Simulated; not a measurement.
Records of electronic-structure calculations.

```json
{"subject": "Hf2CF2 monolayer: from the cell to its phonons", "lattice_ang": [[3.2752, 0.0, 0.0], [-1.6376, 2.8364, 0.0], [0.0, 0.0, 33.2]], "atoms": [["C", 0.0, 1.0, 0.3012], ["Hf", 0.3333, 0.6667, 0.3373], ["Hf", 0.6667, 0.3333, 0.2651], ["F", 0.6667, 0.3333, 0.3781], ["F", 0.3333, 0.6667, 0.2243]], "method": "DFT PBE, scalar-relativistic, plane waves, PAW", "program": "unnamed code", "settings_of_one_run": "cutoff 420 eV, 12×12×1 k-mesh, 4×4×1 q-mesh, Methfessel-Paxton occupations, smearing width 0.2 eV", "cost": "2 runs, 23 min in all on 4 threads of Arm Neoverse V2, shared host (the runs of this entry)", "notes": "Values taken over the cell’s volume include its vacuum. The program’s warnings: eigensolver not converged, symmetry narrowed by fft grid and vibrations at or below zero. With no gap, or one that is small against the smearing, the frequencies hang on the k mesh and the smearing, most of all near Kohn anomalies. In a sheet or slab the interpolated bending branch near Γ is rough, since the rotational sum rule isn’t imposed. Spin-orbit coupling is left out, which can matter for the heavy elements here. A phonon run warned that its eigensolver left some bands unconverged in a pass. The starting cell was built on a prototype and not taken from a measurement. These are harmonic frequencies at zero temperature: anharmonic shifts, linewidths and thermal expansion are left out.", "results": {"space_group_within_0p01_a": "P-3m1", "area_per_atom": "1.86 Å²", "electronic_character": "no gap on this mesh", "highest_optical_mode_at_the_zone_centre_no_lo_to_term": "661 cm⁻¹", "lowest_optical_zone_centre_mode": "129 cm⁻¹", "lowest_mode_on_the_q_mesh_acoustic_modes_at_gamma_apart": "53.2 cm⁻¹", "highest_frequency_on_the_path_or_at_a_solved_wavevector": "670 cm⁻¹", "imaginary_modes_on_the_4x4x1_q_mesh": "none"}}
```

[Logs are printed without paths, hosts, clocks, repeated set-up lines and the standing remarks that a program may print on its own settings, such as how far it seeks lower states.]

[Hosts, paths, dates, database ids (printed as entryN), source tags and the programs' standing remarks are cut or masked in the printed files.]
